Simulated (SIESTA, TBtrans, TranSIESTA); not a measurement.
# Transport through 2 layers of Rh in Fe(100), on the host's in-plane sites, part 3 of 4

How much does the conductance of 2 layers of Rh in Fe(100), on the host's in-plane sites change when one lead's moments are turned? The current runs along the third cell vector; the first and last atoms are layers of the leads.

SIESTA 5.4.2, TranSIESTA 5.4.2 and TBtrans 5.4.2; PBE, numerical atomic orbitals (SZP), PseudoDojo norm-conserving files converted to PSML; Green functions with half-infinite leads (the session's first sound run).

So far. Step 2 (One principal layer of the lead): SIESTA lists orbital radii in bohr. The longest on the lead's atoms, 6.58 bohr, is 3.48 Å, so two such orbitals overlap up to 6.96 Å; the nearest atoms of layers two apart are 10.11 Å apart. The projectors of the pseudopotentials let the Hamiltonian reach a little farther than the overlap. Step 3 (Self-consistent junction, 0 V, case parallel): The open region is not held to a fixed charge; it ends 1.6e-4 electron under neutrality, which is small.

## (4) T(E) at 0 V, case parallel

This step: PBE, numerical atomic orbitals (SZP), PseudoDojo norm-conserving files converted to PSML; open system by non-equilibrium Green functions (TBtrans 5.4.2).

T(E) comes from the Green function of the saved Hamiltonian with both leads attached, energy by energy.

Input file TBT.fdf:

```
TS.Voltage 0 eV
%block TBT.k
  18 0 0 0.0
  0 18 0 0.0
  0 0 1 0.0
%endblock TBT.k
%block TBT.Contour.line
  from -1.02 eV to 1.02 eV
  delta 0.04 eV
  method mid-rule
%endblock TBT.Contour.line
TBT.T.Bulk true
TBT.DOS.Gf true
TBT.T.Eig 0
TBT.Elecs.Eta 0.0001 eV
%include DEV.fdf
```

Launch:

```
$ OMP_NUM_THREADS=1 mpirun -n 4 tbtrans TBT.fdf > parallel.tbt0.out
```

Log:

```text
[set-up: chosen lines alone; mixer, timer, moment and ruler lines and repeats of a warning are left out throughout]
                           *  WELCOME TO TBtrans  *
reinit: Reading from file TBT.fdf
reinit: System Label: DEV
tbt: Number of transport k-points = 164
tbt: Electronic temperature (reference)             =  300.0000 K
tbt: No applied bias
tbt:           >> Electrodes <<
tbt: >> Left
tbt:   Chemical shift                               =    0.000000 eV
tbt:   Electronic temperature                       =  300.000000 K
tbt:   Electrode self-energy imaginary Eta          =  0.1000E-03 eV
tbt: >> Right
tbt:   Chemical shift                               =    0.000000 eV
tbt:   Electronic temperature                       =  300.000000 K
tbt:   Electrode self-energy imaginary Eta          =  0.1000E-03 eV
ts:              >> TBtrans contour <<
 Left principal cell is perfect!
 Right principal cell is perfect!
Region (6): [A]-device
  [ 7 -- 12 ]
  [ 1 -- 6 ]
  [ 7 -- 10 ]
  [ 13 -- 18 ]
  [ 9 -- 12 ]
Region (3): [TRI] device region
tbt: [memory] sum of electrode and sparse: 5.890 MB
tbt: Estimated file size of DEV.TBT_UP.nc: 7.572 MB
[...]
Currents (ensure entire Fermi function window):
Left -> Right, V [V] / I [A]:  0.00000     V /  0.00000     A
Left -> Right, V [V] / P [W]:  0.00000     V /  0.00000     W
[...]
tbt: Estimated file size of DEV.TBT_DN.nc: 7.572 MB
[...]
Currents (ensure entire Fermi function window):
Left -> Right, V [V] / I [A]:  0.00000     V /  0.00000     A
Left -> Right, V [V] / P [W]:  0.00000     V /  0.00000     W
```

Elapsed: 3.3 min, on 4 MPI ranks of Arm Neoverse V1, shared host; peak memory 0.3 GiB.

Numbers from this step:

- transmission of spin up: 1.209
- transmission of spin down: 0.2219
- open channels, spin up: 2.047
- open channels, spin down: 0.6721
- conductance: 0.7225 G₀
- conductance per area: 6.99e14 S/m²

Each spin. Table of transmission by energy, zero at the Fermi level:

```
energy (eV)     up   down
     -1.000  0.886  0.779
     -0.960  0.965  0.803
     -0.880   1.15  0.810
     -0.840   1.20  0.792
     -0.800   1.24  0.792
     -0.720   1.25  0.739
     -0.680   1.20  0.712
     -0.640   1.23  0.688
     -0.560   1.35  0.637
     -0.520   1.35  0.584
     -0.480   1.38  0.538
     -0.440   1.35  0.439
     -0.400   1.33  0.292
     -0.360   1.28  0.241
     -0.280   1.27  0.237
     -0.240   1.23  0.240
     -0.200   1.16  0.231
     -0.120   1.22  0.229
     -0.080   1.24  0.231
     -0.040   1.22  0.232
      0.000   1.21  0.222
      0.040   1.23  0.216
      0.080   1.24  0.220
      0.120   1.24  0.210
      0.200   1.13  0.266
      0.240   1.03  0.293
      0.280  0.963  0.315
      0.360  0.832  0.303
      0.400  0.812  0.319
      0.440  0.798  0.298
      0.520  0.819  0.277
      0.560  0.822  0.281
      0.640  0.824  0.298
      0.680  0.825  0.282
      0.720  0.840  0.299
      0.800  0.873  0.380
      0.840  0.879  0.388
      0.880  0.882  0.389
      0.960  0.883  0.468
      1.000  0.889  0.537
```

At the mean Fermi level; k in fractions of b1, b2. Transmission by k, spin up, the first 40 of 164 rows:

| k1 | k2 | weight | t |
| --- | --- | --- | --- |
| -0.4444 | 0 | 0.006173 | 2.097 |
| -0.3889 | 0 | 0.006173 | 1.863 |
| -0.3333 | 0 | 0.006173 | 2.052 |
| -0.2778 | 0 | 0.006173 | 2.051 |
| -0.2222 | 0 | 0.006173 | 1.98 |
| -0.1667 | 0 | 0.006173 | 1.195 |
| -0.1111 | 0 | 0.006173 | 1.714 |
| -0.05556 | 0 | 0.006173 | 2.59 |
| 0 | 0 | 0.003086 | 2.892 |
| 0.5 | 0 | 0.003086 | 2.193 |
| -0.4444 | 0.05556 | 0.006173 | 0.9914 |
| -0.3889 | 0.05556 | 0.006173 | 1.425 |
| -0.3333 | 0.05556 | 0.006173 | 1.94 |
| -0.2778 | 0.05556 | 0.006173 | 1.981 |
| -0.2222 | 0.05556 | 0.006173 | 1.837 |
| -0.1667 | 0.05556 | 0.006173 | 1.707 |
| -0.1111 | 0.05556 | 0.006173 | 1.722 |
| -0.05556 | 0.05556 | 0.006173 | 2.304 |
| 0 | 0.05556 | 0.006173 | 2.59 |
| 0.05556 | 0.05556 | 0.006173 | 2.304 |
| 0.1111 | 0.05556 | 0.006173 | 1.722 |
| 0.1667 | 0.05556 | 0.006173 | 1.707 |
| 0.2222 | 0.05556 | 0.006173 | 1.837 |
| 0.2778 | 0.05556 | 0.006173 | 1.981 |
| 0.3333 | 0.05556 | 0.006173 | 1.94 |
| 0.3889 | 0.05556 | 0.006173 | 1.425 |
| 0.4444 | 0.05556 | 0.006173 | 0.9914 |
| 0.5 | 0.05556 | 0.006173 | 1.26e-7 |
| -0.4444 | 0.1111 | 0.006173 | 0.544 |
| -0.3889 | 0.1111 | 0.006173 | 0.6715 |
| -0.3333 | 0.1111 | 0.006173 | 0.7566 |
| -0.2778 | 0.1111 | 0.006173 | 1.11 |
| -0.2222 | 0.1111 | 0.006173 | 1 |
| -0.1667 | 0.1111 | 0.006173 | 1.203 |
| -0.1111 | 0.1111 | 0.006173 | 1.96 |
| -0.05556 | 0.1111 | 0.006173 | 1.722 |
| 0 | 0.1111 | 0.006173 | 1.714 |
| 0.05556 | 0.1111 | 0.006173 | 1.722 |
| 0.1111 | 0.1111 | 0.006173 | 1.96 |
| 0.1667 | 0.1111 | 0.006173 | 1.203 |

Mulliken DOS an atom, spin up over height of the atomic layer and energy from the Fermi level.

Values in states/eV, 22 rows by 6 columns, each cell a mean:
```
0.15 0.10 0.16 0.16 0.10 0.15
0.16 0.11 0.18 0.18 0.11 0.16
0.15 0.11 0.18 0.18 0.11 0.15
0.14 0.10 0.19 0.19 0.10 0.14
0.14 0.10 0.18 0.18 0.10 0.14
0.15 0.10 0.18 0.18 0.10 0.15
0.18 0.12 0.23 0.23 0.12 0.18
0.25 0.20 0.42 0.42 0.20 0.25
0.40 0.34 0.85 0.85 0.34 0.40
0.49 0.40 1.19 1.19 0.40 0.49
0.48 0.36 1.07 1.07 0.36 0.48
0.51 0.33 0.86 0.86 0.33 0.51
0.56 0.32 0.75 0.75 0.32 0.56
0.66 0.35 0.70 0.70 0.35 0.66
0.73 0.39 0.67 0.67 0.39 0.73
0.75 0.43 0.65 0.65 0.43 0.75
0.94 0.56 0.86 0.86 0.56 0.94
0.89 0.48 0.83 0.83 0.48 0.89
0.92 0.50 0.92 0.92 0.50 0.92
1.02 0.46 0.65 0.65 0.46 1.02
1.43 0.51 0.77 0.77 0.51 1.43
1.35 0.52 0.75 0.75 0.52 1.35
```
Columns: height of the atomic layer (Å) from 9.20 to 16.9 (not evenly spaced); rows upwards: energy from the Fermi level (eV) from -1 to 1.

At the mean Fermi level; k in fractions of b1, b2. Transmission by k, spin down, the first 40 of 164 rows:

```csv
k1,k2,weight,t
-0.4444,0,0.006173,0.1615
-0.3889,0,0.006173,0.0228
-0.3333,0,0.006173,0.981
-0.2778,0,0.006173,0.933
-0.2222,0,0.006173,1.057
-0.1667,0,0.006173,0.9057
-0.1111,0,0.006173,0.8245
-0.05556,0,0.006173,0.7733
0,0,0.003086,1.351
0.5,0,0.003086,0.2341
-0.4444,0.05556,0.006173,0.01274
-0.3889,0.05556,0.006173,0.02561
-0.3333,0.05556,0.006173,0.4605
-0.2778,0.05556,0.006173,0.8291
-0.2222,0.05556,0.006173,0.7252
-0.1667,0.05556,0.006173,0.7875
-0.1111,0.05556,0.006173,0.8063
-0.05556,0.05556,0.006173,0.7419
0,0.05556,0.006173,0.7733
0.05556,0.05556,0.006173,0.7419
0.1111,0.05556,0.006173,0.8063
0.1667,0.05556,0.006173,0.7875
0.2222,0.05556,0.006173,0.7252
0.2778,0.05556,0.006173,0.8291
0.3333,0.05556,0.006173,0.4605
0.3889,0.05556,0.006173,0.02561
0.4444,0.05556,0.006173,0.01274
0.5,0.05556,0.006173,4.14e-6
-0.4444,0.1111,0.006173,1.33e-8
-0.3889,0.1111,0.006173,7.00e-4
-0.3333,0.1111,0.006173,0.0809
-0.2778,0.1111,0.006173,0.2763
-0.2222,0.1111,0.006173,0.4569
-0.1667,0.1111,0.006173,0.4026
-0.1111,0.1111,0.006173,0.6978
-0.05556,0.1111,0.006173,0.8063
0,0.1111,0.006173,0.8245
0.05556,0.1111,0.006173,0.8063
0.1111,0.1111,0.006173,0.6978
0.1667,0.1111,0.006173,0.4026
```

Mulliken DOS an atom, spin down over height of the atomic layer and energy from the Fermi level.

Ten even steps from '0' (0.09 states/eV) to '9' (1.47 states/eV), each cell a mean:
```
493394
241142
141141
131131
020020
020020
020020
031130
031130
121121
232232
100001
110011
110011
222222
322223
422224
421124
422224
532235
544445
643346
```
Columns: height of the atomic layer (Å) from 9.20 to 16.9 (not evenly spaced); rows upwards: energy from the Fermi level (eV) from -1 to 1.

Each spin. Table of open channels of the lead by energy, zero at the Fermi level:

| energy (eV) | up | down |
| --- | --- | --- |
| -1.000 | 2.45 | 2.54 |
| -0.960 | 2.67 | 2.54 |
| -0.880 | 2.83 | 2.54 |
| -0.840 | 2.64 | 2.54 |
| -0.800 | 2.58 | 2.39 |
| -0.720 | 2.47 | 2.28 |
| -0.680 | 2.37 | 2.19 |
| -0.640 | 2.32 | 2.01 |
| -0.560 | 2.42 | 1.89 |
| -0.520 | 2.37 | 1.76 |
| -0.440 | 2.21 | 1.28 |
| -0.400 | 2.15 | 1.15 |
| -0.360 | 2.18 | 1.03 |
| -0.280 | 2.29 | 0.894 |
| -0.240 | 2.23 | 0.869 |
| -0.200 | 2.15 | 0.783 |
| -0.120 | 2.15 | 0.734 |
| -0.080 | 2.12 | 0.685 |
| -0.040 | 2.10 | 0.660 |
| 0.000 | 2.05 | 0.672 |
| 0.040 | 2.07 | 0.678 |
| 0.080 | 1.92 | 0.666 |
| 0.120 | 1.95 | 0.666 |
| 0.200 | 1.75 | 0.691 |
| 0.240 | 1.58 | 0.777 |
| 0.280 | 1.40 | 0.777 |
| 0.360 | 1.22 | 0.802 |
| 0.400 | 1.20 | 0.814 |
| 0.440 | 1.14 | 0.845 |
| 0.520 | 1.10 | 0.974 |
| 0.560 | 1.10 | 1.07 |
| 0.640 | 1.11 | 1.07 |
| 0.680 | 1.11 | 1.13 |
| 0.720 | 1.12 | 1.18 |
| 0.800 | 1.14 | 1.43 |
| 0.840 | 1.17 | 1.48 |
| 0.880 | 1.17 | 1.69 |
| 0.960 | 1.14 | 1.91 |
| 1.000 | 1.19 | 2.01 |

Each spin; device region. Table of density of states by energy, zero at the Fermi level; read off at these points; values in states/eV:

```csv
energy (eV),up,down
-1.000,4.80,4.72
-0.920,6.61,3.84
-0.880,5.02,5.46
-0.800,4.17,3.81
-0.720,4.79,3.47
-0.640,4.49,2.99
-0.600,4.38,2.90
-0.520,5.29,3.18
-0.440,3.80,2.75
-0.360,3.54,2.12
-0.320,3.62,3.34
-0.240,3.39,1.68
-0.160,3.09,1.85
-0.120,3.35,1.32
-0.040,3.39,1.10
0.000,3.52,1.11
0.040,3.78,1.18
0.120,3.80,1.58
0.160,4.53,2.18
0.240,2.93,2.75
0.320,1.70,2.26
0.360,1.44,1.70
0.440,0.938,1.66
0.520,0.847,1.55
0.600,0.848,1.74
0.640,0.874,1.89
0.720,0.869,1.98
0.800,0.882,3.02
0.880,0.885,2.73
0.920,0.952,3.37
1.000,0.800,4.04
```

The conductance is 0.723 G0. By hand: With G0 = 2e²/h = 77.48 µS, G = 0.723 × 77.48 µS = 56.0 µS, a resistance of 17.9 kΩ a cell. Per area that is a resistance of 0.00143 Ω µm².

## (5) The second electrode, moments turned, case antiparallel

This step: PBE, numerical atomic orbitals (SZP), PseudoDojo norm-conserving files converted to PSML; periodic bulk run (SIESTA 5.4.2).

System of this step: principal layer of the right lead, moments turned. The cell holds 6 atoms: 6 Fe. Cell: a = 2.830 Å, b = 2.830 Å, c = 8.490 Å, α = 90.0°, β = 90.0°, γ = 90.0°. The structure's axis is c.

With opposed moments the two leads differ, so the upper one needs an electrode run of its own, started with the moments turned.

Input file ELECR.fdf:

```
SystemLabel ELECR
NumberOfAtoms 6
NumberOfSpecies 2
%block ChemicalSpeciesLabel
  1 26 Fe
  2 45 Rh
%endblock ChemicalSpeciesLabel
LatticeConstant 1.0 Ang
%block LatticeVectors
  2.830000 0.000000 0.000000
  0.000000 2.830000 0.000000
  0.000000 0.000000 8.490000
%endblock LatticeVectors
AtomicCoordinatesFormat Ang
%block AtomicCoordinatesAndAtomicSpecies
  0.000000 0.000000 0.707500 1
  1.415000 1.415000 2.122500 1
  0.000000 0.000000 3.537500 1
  1.415000 1.415000 4.952500 1
  0.000000 0.000000 6.367500 1
  1.415000 1.415000 7.782500 1
%endblock AtomicCoordinatesAndAtomicSpecies
%block DM.InitSpin
  1 -2.50
  2 -2.50
  3 -2.50
  4 -2.50
  5 -2.50
  6 -2.50
%endblock DM.InitSpin
XC.Functional GGA
XC.Authors PBE
PAO.BasisSize SZP
PAO.EnergyShift 0.01 Ry
PAO.SplitNorm 0.15
Mesh.Cutoff 300 Ry
ElectronicTemperature 300 K
Spin polarized
MaxSCFIterations 200
SCF.MustConverge true
SCF.DM.Tolerance 0.0001
SCF.H.Tolerance 0.001 eV
SCF.Mixer.Method Pulay
SCF.Mixer.Weight 0.05
SCF.Mixer.History 10
WriteMullikenPop 1
%block kgrid.MonkhorstPack
  10 0 0 0.0
  0 10 0 0.0
  0 0 12 0.0
%endblock kgrid.MonkhorstPack
Diag.ParallelOverK true
TS.HS.Save true
TS.DE.Save true
```

Launch:

```
$ OMP_NUM_THREADS=1 mpirun -n 4 siesta ELECR.fdf > antiparallel.lead2.out
```

Log:

```text
[set-up: chosen lines alone; mixer, timer, moment and ruler lines and repeats of a warning are left out throughout]
                           *  WELCOME TO SIESTA  *
reinit: Reading from file ELECR.fdf
reinit: System Label: ELECR
Semicore shell(s) with  8 electrons included in the valence for Fe
Semicore shell(s) with  8 electrons included in the valence for Rh
# WARNING: This information might be incomplete!
siesta: System type = bulk
initatomlists: Number of atoms, orbitals, and projectors:      6    78   108
redata: Spin configuration                          = collinear
redata: Mesh Cutoff                                 =   300.0000 Ry
redata: Max. number of SCF Iter                     =      200
Total number of electrons:    96.000000
siesta: k-grid: Number of k-points = 660
Attempting to read DM from file... Failed...
InitMesh: MESH = 30 x 30 x 90 = 81000
InitMesh: Mesh cutoff (required, used) =   300.000   310.579 Ry
[...]
iscf     Eharris(eV)        E_KS(eV)     FreeEng(eV)     dDmax    Ef(eV) dHmax(eV)
   scf:    1   -20419.090924   -20449.811251   -20449.823120  0.896636 -2.152376  6.772622
   scf:    2   -20451.669290   -20450.753535   -20450.765372  0.015011 -2.371449  6.086415
   scf:    3   -20456.165878   -20454.709332   -20454.722954  0.114936 -4.292566  0.349335
   scf:    4   -20454.660413   -20454.685937   -20454.699814  0.002673 -4.338541  0.462130
   scf:    5   -20454.861931   -20454.778196   -20454.790632  0.020664 -4.174720  0.087600
   scf:    6   -20454.766996   -20454.773615   -20454.786085  0.004013 -4.122147  0.178266
   scf:    7   -20454.784018   -20454.779689   -20454.792180  0.005648 -4.169346  0.019941
   scf:    8   -20454.779708   -20454.779745   -20454.792201  0.000664 -4.159598  0.032941
   scf:    9   -20454.780692   -20454.780166   -20454.792570  0.001902 -4.159642  0.013334
   scf:   10   -20454.780093   -20454.780135   -20454.792527  0.000218 -4.156030  0.023987
   scf:   11   -20454.780173   -20454.780168   -20454.792576  0.000295 -4.161417  0.007571
   scf:   12   -20454.780281   -20454.780212   -20454.792615  0.001040 -4.159159  0.005643
   scf:   13   -20454.780208   -20454.780211   -20454.792619  0.000081 -4.160729  0.000404
SCF Convergence by DM+H criterion
max |DM_out - DM_in|         :     0.0000807984
max |H_out - H_in|      (eV) :     0.0004036693
SCF cycle converged after 13 iterations
[...]
siesta: E_KS(eV) =           -20454.7802
[...]
Max    0.000000    constrained
[...]
siesta: Final energy (eV):
siesta:  Band Struct. =   -3445.798962
siesta:       Kinetic =    9469.962287
siesta:       Hartree =    5050.785949
siesta:         Edftu =       0.000000
siesta:       Eso     =       0.000000
siesta:    Ext. field =       0.000000
siesta:         Exch. =   -2753.308846
siesta:         Corr. =    -157.732178
siesta:     Bulk bias =       0.000000
siesta:   Exch.-corr. =   -2911.041024
siesta:  Ion-electron =  -20092.945473
siesta:       Ion-ion =  -11971.541950
siesta:       Ekinion =       0.000000
siesta: D3 dispersion =       0.000000
siesta:         Total =  -20454.780211
siesta:         Fermi =      -4.160729
[...]
WARNING: BASIS_ENTHALPY and BASIS_HARRIS_ENTHALPY files are deprecated. They will be removed in future releases.
[...]
Mulliken Atomic Populations:
Atom #   charge [q] valence [e]      Sz [e]  Species
     1     0.000000   16.000000   -2.143884  Fe
     2     0.000000   16.000000   -2.143884  Fe
     3     0.000000   16.000000   -2.143884  Fe
     4    -0.000000   16.000000   -2.143884  Fe
     5    -0.000000   16.000000   -2.143884  Fe
     6    -0.000000   16.000000   -2.143884  Fe
-------------------------------------------
 Total    -0.000000              -12.863305
[...]
Job completed
Job completed
```

Wall time 34 s (4 MPI ranks); peak memory 0.77 GiB.

This step gave:

- orbitals: 78

Mulliken moment by atom:

```csv
atom,Mulliken moment (μB)
Fe1,-2.14
Fe2,-2.14
Fe3,-2.14
Fe4,-2.14
Fe5,-2.14
Fe6,-2.14
```

(Continued in part 4 of 4.)

[Logs are printed without paths, hosts, clocks, repeated set-up lines and the standing remarks that a program may print on its own settings, such as how far it seeks lower states.]

[Hosts, paths, dates, database ids (printed as entryN), source tags and the programs' standing remarks are cut or masked in the printed files.]

[The hand estimate by Mott's formula is printed only where it lies within 25 % of the full integral.]
